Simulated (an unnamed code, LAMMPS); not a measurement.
# F in place of O at several sites of amorphous 25SiO2-75TiO2 (mol %) (96 atoms), part 2 of 3

At which site of amorphous 25SiO2-75TiO2 (mol %) (96 atoms) does F in place of O cost least, and what about the site decides it?

unnamed code; Kohn-Sham DFT, PBE, PAW (set soft_2), plane waves.

The cell: 8 Si, 24 Ti and 64 O. The quench rate of 50 K/ps is many orders above laboratory rates. The starting topology of bonds comes from the classical model. The Brillouin zone is sampled at Γ only, in a cell whose shortest periodic width is 11 Å.

So far. Step 2 (Single point at the start): The r.m.s. force at the start is 0.64 eV/Å. Step 3 (Relaxation): The relaxation converged after 15 steps, 3.77 eV below its start, with a largest force component of 0.040 eV/Å.

## Step 5: F on a site of O, site O35

The site has 2 bonded neighbours (Si2) at 1.62 Å on average, by cutoffs that count no bonds between two metal atoms or like ions. The change is made in the relaxed cell and the atoms are relaxed again, with spin allowed.

input.yaml

```yaml
crystal:
  lattice:
    - [10.799, 0.0, 0.0]
    - [0.0, 10.799, 0.0]
    - [0.0, 0.0, 10.799]
  atoms:
    [... atom lines 1 to 31 left out ...]
    - { symbol: Ti, position: [0.44232, 0.46835, 0.40003] }
    - { symbol: O, position: [0.34824, 0.68758, 0.06129] }
    - { symbol: O, position: [0.13369, 0.6874, 0.22709] }
    - { symbol: F, position: [0.16466, 0.06593, 0.87161], spin: 0.6 }
    - { symbol: O, position: [0.35811, 0.76472, 0.5539] }
    - { symbol: O, position: [0.58572, 0.28635, 0.08017] }
    - { symbol: O, position: [0.97544, 0.33382, 0.3536] }
    [... atom lines 39 to 96 left out ...]
magnetization:
  spin_polarized: true
kpoints:
  mp_grid: { grid: [1, 1, 1] }
hamiltonian:
  xc: pbe
scf:
  occupations: { method: fermi_dirac, width: 0.025 }
  lower_state_search: "off"
output:
  forces: true
  eigenvalues: true
relax:
  f_tol: 0.05
  max_steps: 90
```

The run is started by

```
$ dft run input.yaml --threads 4 --pin off --max-ram 8192MiB --backend cpu --events-out ev --progress --plain --runs-dir out
```

Numbers of over 12 decimals in the logs are rounded to 6 here.

Output:

```text
[...]
Crystal: 96 atoms, lattice volume = 1259.362 Å³
Basis set: ecut = 420 eV, 24573 PW (Γ), exchange–correlation on 150×150×150 points (8 copies of the dense FFT grid, shifted against one another)
Bands: 450, of which v1, the nominal top of the filled ones, is band 353 counted from 1 (352 counted from 0)
Symmetry: 1 space group operations
[...]
k-points: 1
[...]
Starting moments: Σ|m| = 1.8 μB on 3 of 96 sites
[...]
SCF iter   1: F=—  HF=-101810.522166 eV  |F-HF|=—  |Δ(HF+E_count)|=         —  Δρ=8.31e-2 (↑8.31e-2 ↓7.50e-2)  dr2=9.18e2  dr2_m=4.81e-1  M=0.020 μB ∫|m|=0.332 μB  β_m=0.30  ethr=3.10e-3  ⟨swp⟩=6.0  Hψ=3281  notcnv=0  defer=122
[...]
spin=Collinear: Resta preconditioning applied to the charge; magnetization (m = ρ↑ − ρ↓) channel mixes plain (no charge-response kernel on spin).
SCF iter   2: F=—  HF=-101775.203856 eV  |F-HF|=—  |Δ(HF+E_count)|=    3.53e1  Δρ=4.27e-2 (↑3.99e-2 ↓4.27e-2)  dr2=9.70e1  dr2_m=2.87e-1  M=0.004 μB ∫|m|=0.181 μB  β_m=0.30  ethr=3.10e-3  ⟨swp⟩=3.0  Hψ=2188  notcnv=0  defer=142
[...]
spin=Collinear: Kerker preconditioning applied to the charge; magnetization (m = ρ↑ − ρ↓) channel mixes plain (no charge-response kernel on spin).
SCF iter   3: F=—  HF=-101760.786949 eV  |F-HF|=—  |Δ(HF+E_count)|=    1.44e1  Δρ=2.64e-2 (↑2.50e-2 ↓2.64e-2)  dr2=4.82e1  dr2_m=1.44e-1  M=0.004 μB ∫|m|=0.146 μB  β_m=0.30  ethr=3.10e-3  ⟨swp⟩=2.0  Hψ=1742  notcnv=0  defer=148
[...]
SCF iter   7: F=—  HF=-101749.170292 eV  |F-HF|=—  |Δ(HF+E_count)|=   2.52e-1  Δρ=3.99e-3 (↑3.99e-3 ↓3.93e-3)  dr2=1.78e0  dr2_m=1.11e-2  M=0.007 μB ∫|m|=0.071 μB  β_m=0.30  ethr=4.37e-4  ⟨swp⟩=7.0  Hψ=1722  notcnv=0  defer=124
[...]
spin-set hold released at iteration 7 (site moments contracting): the magnetisation degrees of freedom join the quasi-Newton model from the next iteration; the mixer history was flushed
SCF iter   8: F=—  HF=-101749.172232 eV  |F-HF|=—  |Δ(HF+E_count)|=   1.94e-3  Δρ=3.04e-3 (↑3.04e-3 ↓3.02e-3)  dr2=9.85e-1  dr2_m=5.67e-3  M=0.005 μB ∫|m|=0.055 μB  β_m=0.38  ethr=2.52e-4  ⟨swp⟩=5.0  Hψ=1110  notcnv=0  defer=125
[...]
SCF iter  12: F=—  HF=-101749.235011 eV  |F-HF|=—  |Δ(HF+E_count)|=   1.43e-3  Δρ=1.49e-3 (↑1.49e-3 ↓1.35e-3)  dr2=1.88e-1  dr2_m=4.87e-4  M=0.057 μB ∫|m|=0.070 μB  β_m=0.41  ethr=3.21e-5  ⟨swp⟩=6.5  Hψ=1569  notcnv=0  defer=121
[...]
SCF iter  30: F=-101749.241331 eV  HF=-101749.241343 eV  |F-HF|=1.23e-5  |Δ(HF+E_count)|=   4.85e-6  Δρ=2.28e-5 (↑2.28e-5 ↓5.84e-6)  dr2=1.47e-5  dr2_m=1.54e-6  M=0.940 μB ∫|m|=1.170 μB  β_m=0.42  ethr=7.68e-9  ⟨swp⟩=3.0  Hψ=2736  notcnv=0
SCF iter  31: F=-101749.241342 eV  HF=-101749.241343 eV  |F-HF|=7.92e-7  |Δ(HF+E_count)|=   6.01e-7  Δρ=7.63e-6 (↑7.63e-6 ↓4.62e-6)  dr2=1.40e-6  dr2_m=2.51e-7  M=0.940 μB ∫|m|=1.169 μB  ethr=2.09e-9  ⟨swp⟩=2.0  Hψ=2701  notcnv=0
SCF 1 converged in 31 iterations: F = -101749.241342 eV  dr2 = 1.40e-6
[...]
relax step   1: F+E_penalty+E_count = -101749.24134183 eV  Δ(F+E_penalty+E_count) = +0.000e0 eV  max|allowed force component| = 4.898e0 eV/Å  Δτ_max = 0.0000 Å  (31 SCF iters, dr2 threshold 6.25e-5 eV, accepted)
[... from here on, the SCF cycles and remarks between the steps are left out ...]
relax step   2: F+E_penalty+E_count = -101749.93707448 eV  Δ(F+E_penalty+E_count) = -6.957e-1 eV  max|allowed force component| = 3.262e0 eV/Å  Δτ_max = 0.0476 Å  (10 SCF iters, dr2 threshold 1.00e-4 eV, accepted)
relax step   3: F+E_penalty+E_count = -101750.48065445 eV  Δ(F+E_penalty+E_count) = -5.436e-1 eV  max|allowed force component| = 4.368e-1 eV/Å  Δτ_max = 0.1054 Å  (12 SCF iters, dr2 threshold 1.00e-4 eV, accepted)
relax step   4: F+E_penalty+E_count = -101750.52492064 eV  Δ(F+E_penalty+E_count) = -4.427e-2 eV  max|allowed force component| = 1.475e-1 eV/Å  Δτ_max = 0.0317 Å  (11 SCF iters, dr2 threshold 1.19e-5 eV, accepted)
relax step   5: F+E_penalty+E_count = -101750.54141021 eV  Δ(F+E_penalty+E_count) = -1.649e-2 eV  max|allowed force component| = 1.552e-1 eV/Å  Δτ_max = 0.0201 Å  (14 SCF iters, accepted)
relax step   6: F+E_penalty+E_count = -101750.49594048 eV  Δ(F+E_penalty+E_count) = +4.547e-2 eV  max|allowed force component| = 4.439e-1 eV/Å  Δτ_max = 0.1295 Å  (14 SCF iters, dr2 threshold 2.75e-6 eV, rejected (line search))
relax step   7: F+E_penalty+E_count = -101750.55622359 eV  Δ(F+E_penalty+E_count) = -1.481e-2 eV  max|allowed force component| = 8.216e-2 eV/Å  Δτ_max = 0.0478 Å  (17 SCF iters, accepted)
relax step   8: F+E_penalty+E_count = -101750.55465092 eV  Δ(F+E_penalty+E_count) = +1.573e-3 eV  max|allowed force component| = 1.166e-1 eV/Å  Δτ_max = 0.0544 Å  (15 SCF iters, rejected (line search))
relax step   9: F+E_penalty+E_count = -101750.56165700 eV  Δ(F+E_penalty+E_count) = -5.433e-3 eV  max|allowed force component| = 9.017e-2 eV/Å  Δτ_max = 0.0261 Å  (15 SCF iters, accepted)
relax step  10: F+E_penalty+E_count = -101750.56159822 eV  Δ(F+E_penalty+E_count) = +5.878e-5 eV  max|allowed force component| = 7.562e-2 eV/Å  Δτ_max = 0.0500 Å  (12 SCF iters, rejected (line search))
relax step  11: F+E_penalty+E_count = -101750.56349848 eV  Δ(F+E_penalty+E_count) = -1.841e-3 eV  max|allowed force component| = 5.925e-2 eV/Å  Δτ_max = 0.0250 Å  (12 SCF iters, accepted)
relax step  12: F+E_penalty+E_count = -101750.56400427 eV  Δ(F+E_penalty+E_count) = -5.058e-4 eV  max|allowed force component| = 6.714e-2 eV/Å  Δτ_max = 0.0250 Å  (14 SCF iters, accepted)
relax step  13: F+E_penalty+E_count = -101750.56194446 eV  Δ(F+E_penalty+E_count) = +2.060e-3 eV  max|allowed force component| = 1.069e-1 eV/Å  Δτ_max = 0.0375 Å  (14 SCF iters, rejected (line search))
relax step  14: F+E_penalty+E_count = -101750.56480091 eV  Δ(F+E_penalty+E_count) = -7.966e-4 eV  max|allowed force component| = 1.357e-2 eV/Å  Δτ_max = 0.0085 Å  (14 SCF iters, accepted)
SCF converged after 14 iterations
Magnetization: 0.9963 μB (352.9981 up, 352.0019 down)
Absolute magnetization: 1.2153 μB (∫|ρ↑−ρ↓|, with the PAW one-centre terms)
[...]
Per-site moments (μB) at R_I (Å): [(0.000211933, 0.671841), (0.000277791, 0.673228), (0.000124031, 0.671389), (7.5025224292032825e-6, 0.653364), (0.000477982, [...]
Free energy (F): -101750.564801 eV
[...]
Internal energy: -101750.553672 eV  (E = F + TS)
E sigma→0 (E₀):  -101750.559237 eV
Entropy (-TS):   -0.011128 eV (-0.116 meV/atom)
Fermi energy:    7.651764 eV
[...]
Σ components = -101750.564801   (vs F -101750.564801, Δ=0.00e0)
--- Forces (eV/Å), atoms counted from 1 ---
  atom   1  Si    -0.00131746     0.00341671     0.00122767
  atom   2  Si    -0.00317913    -0.00585892     0.00092674
  atom   3  Si    -0.00103784    -0.00084535     0.00179889
  atom   4  Si     0.00968019     0.01145362     0.00633419
[...]
atom  96  O      0.00133416    -0.00159192     0.00267030
  max |Σ_I F_I| component: 5.16e-5 eV/Å
--- Band table (eV) ---
[...]
--- Relaxed structure (14 steps of the walk, 10 accepted, 0 SCFs on fresh bases) ---
  F+E_penalty+E_count = -101750.56480091 eV   max|allowed force component| = 1.357e-2 eV/Å
  atoms:
    - { symbol: Si, position: [0.493049, 0.932872, 0.268547] }
    - { symbol: Si, position: [0.356448, 0.642526, 0.644717] }
    - { symbol: Si, position: [0.684566, 0.212452, 0.547106] }
    - { symbol: Si, position: [0.038019, 0.033860, 0.767973] }
[...]
- { symbol: O, position: [0.323648, 0.064273, 0.536347] }
```

Run time: 7.5 min. Hardware: 4 threads of AMD EPYC 9B14 (Zen 4), shared host; peak memory 3.2 GiB.

The relaxation converged after 14 steps, 1.32 eV below its start, with a largest force component of 0.014 eV/Å.

Local excerpt of 10 atoms (numbers count through the whole input) about the F atom, after relaxation; x, y, z are measured from there.

| atom | x | y | z | distance (Å) | bonds | moment (μB) |
| --- | --- | --- | --- | --- | --- | --- |
| F35 | 0.00 | 0.00 | 0.00 | 0.00 | 2 | 0.00 |
| Si4 | -1.40 | -0.34 | -1.04 | 1.78 | 4 | 0.00 |
| Si6 | 0.93 | -0.29 | 1.50 | 1.79 | 4 | 0.00 |
| O49 | 2.18 | -1.05 | 0.77 | 2.54 | 3 | 0.00 |
| O73 | -2.17 | -1.37 | -0.12 | 2.57 | 2 | 0.00 |
| O67 | -1.94 | 1.17 | -1.32 | 2.63 | 3 | 0.00 |
| O40 | 1.32 | 1.17 | 2.02 | 2.68 | 2 | 0.00 |
| O81 | -0.56 | 2.57 | 0.50 | 2.68 | 2 | 0.00 |
| O64 | -0.78 | -1.07 | -2.33 | 2.68 | 2 | 0.00 |
| O41 | 0.03 | -1.12 | 2.51 | 2.75 | 2 | 0.00 |

The column of bonds counts only the pairs O-Ti within 2.68 Å, O-Si within 2.08 Å, Si-F within 2.05 Å; other neighbours, such as metal atoms beside each other in a compound, aren't counted, and periodic images can show an atom twice.

The largest move is 0.18 Å, by Si4.

## Step 6: F on a site of O, site O79

The site has 3 bonded neighbours (Ti3) at 2.04 Å on average. 

input.yaml, the sections that differ from step 5:

```yaml
crystal:
  lattice:
    - [10.799, 0.0, 0.0]
    - [0.0, 10.799, 0.0]
    - [0.0, 0.0, 10.799]
  atoms:
    [... atom lines 1 to 75 left out ...]
    - { symbol: O, position: [0.18965, 0.39181, 0.20874] }
    - { symbol: O, position: [0.43866, 0.52918, 0.57505] }
    - { symbol: O, position: [0.94851, 0.32617, 0.08954] }
    - { symbol: F, position: [0.61382, 0.56722, 0.12661], spin: 0.6 }
    - { symbol: O, position: [0.12995, 0.22072, 0.53162] }
    - { symbol: O, position: [0.11841, 0.31194, 0.90801] }
    - { symbol: O, position: [0.52727, 0.94176, 0.42133] }
    [... atom lines 83 to 96 left out ...]
# magnetization, kpoints, hamiltonian, scf, output, relax: as in step 5
```

Output:

```text
[...]
Crystal: 96 atoms, lattice volume = 1259.362 Å³
Basis set: ecut = 420 eV, 24573 PW (Γ), exchange–correlation on 150×150×150 points (8 copies of the dense FFT grid, shifted against one another)
Bands: 450, of which v1, the nominal top of the filled ones, is band 353 counted from 1 (352 counted from 0)
Symmetry: 1 space group operations
[...]
k-points: 1
[...]
Starting moments: Σ|m| = 2.4 μB on 4 of 96 sites
[...]
SCF iter   1: F=—  HF=-101786.680603 eV  |F-HF|=—  |Δ(HF+E_count)|=         —  Δρ=4.67e-2 (↑4.67e-2 ↓4.33e-2)  dr2=1.60e2  dr2_m=8.46e-1  M=0.480 μB ∫|m|=0.982 μB  β_m=0.30  ethr=3.10e-3  ⟨swp⟩=5.0  Hψ=3255  notcnv=0  defer=116
[...]
SCF iter   4: F=—  HF=-101751.751143 eV  |F-HF|=—  |Δ(HF+E_count)|=    4.21e0  Δρ=1.05e-2 (↑1.05e-2 ↓9.95e-3)  dr2=7.24e0  dr2_m=1.36e-1  M=0.909 μB ∫|m|=1.142 μB  β_m=0.30  ethr=3.10e-3  ⟨swp⟩=3.0  Hψ=1470  notcnv=0  defer=145
[...]
SCF iter  10: F=—  HF=-101750.828805 eV  |F-HF|=—  |Δ(HF+E_count)|=   1.66e-2  Δρ=1.42e-3 (↑1.42e-3 ↓1.05e-3)  dr2=4.97e-2  dr2_m=8.76e-3  M=0.971 μB ∫|m|=1.170 μB  β_m=0.30  ethr=2.84e-5  ⟨swp⟩=2.5  Hψ=1099  notcnv=0  defer=124
[...]
SCF iter  12: F=—  HF=-101750.843867 eV  |F-HF|=—  |Δ(HF+E_count)|=   7.70e-3  Δρ=1.76e-3 (↑1.76e-3 ↓6.16e-4)  dr2=8.73e-2  dr2_m=9.76e-3  M=0.979 μB ∫|m|=1.184 μB  β_m=0.10  ethr=7.05e-6  ⟨swp⟩=2.0  Hψ=1604  notcnv=0  defer=124
[...]
SCF iter  22: F=-101750.857261 eV  HF=-101750.857266 eV  |F-HF|=5.70e-6  |Δ(HF+E_count)|=   7.45e-7  Δρ=1.62e-5 (↑1.62e-5 ↓5.10e-6)  dr2=8.26e-6  dr2_m=6.79e-7  M=0.988 μB ∫|m|=1.204 μB  β_m=0.35  ethr=8.43e-10  ⟨swp⟩=2.0  Hψ=2613  notcnv=0
SCF iter  23: F=-101750.857266 eV  HF=-101750.857266 eV  |F-HF|=3.22e-7  |Δ(HF+E_count)|=   8.28e-8  Δρ=6.55e-6 (↑6.55e-6 ↓3.59e-6)  dr2=1.71e-6  dr2_m=1.48e-7  M=0.988 μB ∫|m|=1.204 μB  ethr=8.43e-10  ⟨swp⟩=1.0  Hψ=1686  notcnv=0
SCF 1 converged in 23 iterations: F = -101750.857266 eV  dr2 = 1.71e-6
[...]
relax step   1: F+E_penalty+E_count = -101750.85726613 eV  Δ(F+E_penalty+E_count) = +0.000e0 eV  max|allowed force component| = 2.645e0 eV/Å  Δτ_max = 0.0000 Å  (23 SCF iters, dr2 threshold 6.25e-5 eV, accepted)
[... from here on, the SCF cycles and remarks between the steps are left out ...]
relax step   2: F+E_penalty+E_count = -101751.42164291 eV  Δ(F+E_penalty+E_count) = -5.644e-1 eV  max|allowed force component| = 1.411e0 eV/Å  Δτ_max = 0.0999 Å  (16 SCF iters, dr2 threshold 1.00e-4 eV, accepted)
relax step   3: F+E_penalty+E_count = -101751.71019564 eV  Δ(F+E_penalty+E_count) = -2.886e-1 eV  max|allowed force component| = 5.377e-1 eV/Å  Δτ_max = 0.1025 Å  (12 SCF iters, dr2 threshold 1.00e-4 eV, accepted)
relax step   4: F+E_penalty+E_count = -101751.77990013 eV  Δ(F+E_penalty+E_count) = -6.970e-2 eV  max|allowed force component| = 4.356e-1 eV/Å  Δτ_max = 0.0563 Å  (10 SCF iters, dr2 threshold 4.20e-5 eV, accepted)
relax step   5: F+E_penalty+E_count = -101751.84422030 eV  Δ(F+E_penalty+E_count) = -6.432e-2 eV  max|allowed force component| = 1.541e-1 eV/Å  Δτ_max = 0.0963 Å  (10 SCF iters, dr2 threshold 2.76e-5 eV, accepted)
relax step   6: F+E_penalty+E_count = -101751.86681394 eV  Δ(F+E_penalty+E_count) = -2.259e-2 eV  max|allowed force component| = 1.569e-1 eV/Å  Δτ_max = 0.0305 Å  (11 SCF iters, dr2 threshold 2.98e-6 eV, accepted)
relax step   7: F+E_penalty+E_count = -101751.89911145 eV  Δ(F+E_penalty+E_count) = -3.230e-2 eV  max|allowed force component| = 1.481e-1 eV/Å  Δτ_max = 0.0703 Å  (11 SCF iters, dr2 threshold 3.08e-6 eV, accepted)
relax step   8: F+E_penalty+E_count = -101751.91810292 eV  Δ(F+E_penalty+E_count) = -1.899e-2 eV  max|allowed force component| = 1.094e-1 eV/Å  Δτ_max = 0.0573 Å  (11 SCF iters, dr2 threshold 1.95e-5 eV, accepted)
relax step   9: F+E_penalty+E_count = -101751.92838380 eV  Δ(F+E_penalty+E_count) = -1.028e-2 eV  max|allowed force component| = 1.550e-1 eV/Å  Δτ_max = 0.0962 Å  (18 SCF iters, dr2 threshold 6.53e-6 eV, accepted)
relax step  10: F+E_penalty+E_count = -101751.93911949 eV  Δ(F+E_penalty+E_count) = -1.074e-2 eV  max|allowed force component| = 1.593e-1 eV/Å  Δτ_max = 0.0369 Å  (14 SCF iters, dr2 threshold 1.31e-5 eV, accepted)
relax step  11: F+E_penalty+E_count = -101751.94116305 eV  Δ(F+E_penalty+E_count) = -2.044e-3 eV  max|allowed force component| = 2.166e-1 eV/Å  Δτ_max = 0.0550 Å  (14 SCF iters, dr2 threshold 2.54e-5 eV, accepted)
relax step  12: F+E_penalty+E_count = -101751.95009505 eV  Δ(F+E_penalty+E_count) = -8.932e-3 eV  max|allowed force component| = 8.142e-2 eV/Å  Δτ_max = 0.0269 Å  (12 SCF iters, dr2 threshold 4.69e-5 eV, accepted)
relax step  13: F+E_penalty+E_count = -101751.95275588 eV  Δ(F+E_penalty+E_count) = -2.661e-3 eV  max|allowed force component| = 2.939e-2 eV/Å  Δτ_max = 0.0136 Å  (19 SCF iters, accepted)
SCF converged after 19 iterations
Magnetization: 0.9995 μB (352.9997 up, 352.0003 down)
Absolute magnetization: 1.2086 μB (∫|ρ↑−ρ↓|, with the PAW one-centre terms)
[...]
Per-site moments (μB) at R_I (Å): [(0.00028737, 0.670839), (0.000147245, 0.673388), (0.000132698, 0.669174), (7.678301118082793e-6, 0.666431), (0.000438304, 0.668191), [...]
Free energy (F): -101751.952756 eV
[...]
Internal energy: -101751.918922 eV  (E = F + TS)
E sigma→0 (E₀):  -101751.935839 eV
Entropy (-TS):   -0.033834 eV (-0.352 meV/atom)
Fermi energy:    7.567362 eV
[...]
Σ components = -101751.952756   (vs F -101751.952756, Δ=0.00e0)
--- Forces (eV/Å), atoms counted from 1 ---
  atom   1  Si     0.00997446    -0.00765884    -0.01274650
  atom   2  Si     0.01676960    -0.00605875    -0.00042433
  atom   3  Si     0.01034929    -0.02212870    -0.00631319
  atom   4  Si    -0.00284693     0.00074901     0.01311209
[...]
atom  96  O      0.00168901    -0.00862743    -0.00640964
  max |Σ_I F_I| component: 1.51e-5 eV/Å
--- Band table (eV) ---
[...]
--- Relaxed structure (13 steps of the walk, 13 accepted, 0 SCFs on fresh bases) ---
  F+E_penalty+E_count = -101751.95275588 eV   max|allowed force component| = 2.939e-2 eV/Å
  atoms:
    - { symbol: Si, position: [0.504541, 0.940610, 0.273487] }
    - { symbol: Si, position: [0.364722, 0.648284, 0.640714] }
    - { symbol: Si, position: [0.689361, 0.214729, 0.554204] }
    - { symbol: Si, position: [0.048163, 0.037529, 0.775126] }
[...]
- { symbol: O, position: [0.324053, 0.067416, 0.535148] }
```

The job ended after 7 min (4 threads; peak memory 3.2 GiB; 27 min of CPU time).

The relaxation converged after 13 steps, 1.10 eV below its start, with a largest force component of 0.029 eV/Å.

## Step 7: F on a site of O, site O38

The site has 2 bonded neighbours (Ti2) at 1.84 Å on average. 

Input and log are left out; they have the form of those shown for this kind of step.

It took 6.1 min on 4 threads of AMD EPYC 9B14 (Zen 4), shared host; peak memory 3.2 GiB.

The relaxation converged after 12 steps, 1.12 eV below its start, with a largest force component of 0.042 eV/Å.

## Step 8: F on a site of O, site O71

The site has 2 bonded neighbours (TiSi) at 1.75 Å on average. 

Input and log are left out; they have the form of those shown for this kind of step.

Run time: 7 min. Hardware: 4 threads of AMD EPYC 9B14 (Zen 4), shared host; peak memory 3.2 GiB; 27 min of CPU time.

The relaxation converged after 13 steps, 1.15 eV below its start, with a largest force component of 0.046 eV/Å.

The surroundings of the F atom, after relaxation, nearest first, numbered as they follow in the input and with coordinates relative to it.

| atom | x | y | z | distance (Å) | bonds | moment (μB) |
| --- | --- | --- | --- | --- | --- | --- |
| F71 | 0.00 | 0.00 | 0.00 | 0.00 | 2 | 0.00 |
| Si5 | 0.06 | 0.20 | 1.64 | 1.65 | 4 | 0.00 |
| Ti29 | 0.54 | 1.26 | -1.84 | 2.29 | 5 | 0.05 |
| O96 | 0.63 | -1.19 | 2.20 | 2.58 | 2 | 0.00 |
| O80 | -1.43 | 0.55 | 2.11 | 2.61 | 2 | 0.00 |
| O43 | 1.08 | 1.47 | 1.92 | 2.65 | 3 | 0.00 |
| O84 | 1.98 | 1.72 | -0.68 | 2.71 | 3 | -0.01 |
| O76 | -0.83 | 2.22 | -1.32 | 2.71 | 2 | 0.00 |
| O40 | 0.18 | -0.15 | -2.97 | 2.98 | 2 | 0.00 |
| O45 | 2.53 | -1.11 | -1.28 | 3.04 | 2 | 0.00 |
| O65 | -1.70 | -2.50 | 0.75 | 3.12 | 2 | 0.00 |
| O75 | -2.92 | -0.68 | -1.18 | 3.22 | 2 | 0.00 |
| Ti24 | -2.13 | -2.25 | -1.03 | 3.26 | 4 | 0.00 |

The column of bonds counts only the pairs O-Ti within 2.64 Å, O-Si within 2.08 Å, Ti-F within 2.68 Å, Si-F within 2.05 Å; other neighbours, such as metal atoms beside each other in a compound, aren't counted, and periodic images can show an atom twice.

The largest move is 0.33 Å, by Ti29.

## Step 9: F on a site of O, site O95

The site has 2 bonded neighbours (Ti2) at 1.80 Å on average. 

Input and log are left out; they have the form of those shown for this kind of step.

Elapsed: 6.5 min, on 4 threads of AMD EPYC 9B14 (Zen 4), shared host; peak memory 3.2 GiB.

The relaxation converged after 13 steps, 0.644 eV below its start, with a largest force component of 0.039 eV/Å.

(Part 2 of 3 ends here.)

[Logs are printed without paths, hosts, clocks, repeated set-up lines and the standing remarks that a program may print on its own settings, such as how far it seeks lower states.]

[Hosts, paths, dates, database ids (printed as entryN), source tags and the programs' standing remarks are cut or masked in the printed files.]
